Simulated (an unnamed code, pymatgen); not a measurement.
# Powder indexing, worked

Radiation: Cu Kα1 X-rays, λ = 1.54056 Å. One phase. Its formula is K3Al.

Calculated pattern (pymatgen): kinematic powder X-ray diffraction, neutral independent atoms without anomalous dispersion, Lorentz-polarisation factor of an unpolarised beam without monochromator, no thermal factor. Listed are lines of intensity 1 or more between 10° and 55°.

2θ in degrees (relative intensity): 18.398 (6.6), 24.869 (24), 27.344 (26), 28.437 (100), 33.099 (3.3), 37.294 (15), 40.232 (3.3), 43.448 (2.7), 43.795 (17), 49.014 (19), 51.017 (2.4), 52.404 (19), 53.047 (13)

Find the lattice, the cell and the symmetry.

A cell with hexagonal axes accounts for every line: 1/d² = 4(h² + hk + k²)/(3a²) + l²/c². Least squares over the listed lines gives 4/(3a²) = 0.019535 and 1/c² = 0.023539 Å⁻².

```
2θ (°)  1/d² obs  hkl  1/d² calc
18.398   0.04307  101    0.04307
24.869   0.07814  200    0.07814
27.344   0.09416  002    0.09416
28.437   0.10168  201    0.10168
33.099   0.13675  210    0.13675
37.294   0.17230  202    0.17230
40.232   0.19935  301    0.19936
43.448   0.23090  212    0.23090
43.795   0.23442  220    0.23442
49.014   0.28999  203    0.28999
51.017   0.31257  400    0.31256
52.404   0.32858  222    0.32858
53.047   0.33610  401    0.33610
```

Cell: a = 8.2615 Å, c = 6.5178 Å; volume 385.3 Å³.

In the true structure no condition holds for general hkl: the lattice is primitive. Further conditions: hhl: l=2n (conditions on zones mark glide planes, those on rows screw axes). Absences alone leave P31c, P-31c, P6_3mc, P-62c and P6_3/mmc; intensities must choose among them.

In the model, 2 formula units of K3Al fill the cell, 48.2 Å³ a site, density 1.24 g/cm³.

The structure behind the pattern is K3Al in P6_3/mmc (no. 194):

```csv
site,atom,x,y,z
6h,K,0.1796,0.3592,1/4
2d,Al,1/3,2/3,3/4
```

The structure is made up (other elements in a known structure type) and was relaxed with DFT (PBE) in that symmetry; it need not be stable.

What the underlying runs cost (K3Al), all on 4 threads of AMD EPYC 9B45 (Zen 5), shared host:

| program | run | level | atoms | k-mesh | cutoff | wall time |
| --- | --- | --- | --- | --- | --- | --- |
| pymatgen | X-ray powder pattern | – | – | – | – | 0.78 s |
| unnamed code | cell relaxation | PBE | 8 | 4×4×4 | 420 eV | 4.6 s |

[Logs are printed without paths, hosts, clocks, repeated set-up lines and the standing remarks that a program may print on its own settings, such as how far it seeks lower states.]

[A formula made up here can match a known compound.]
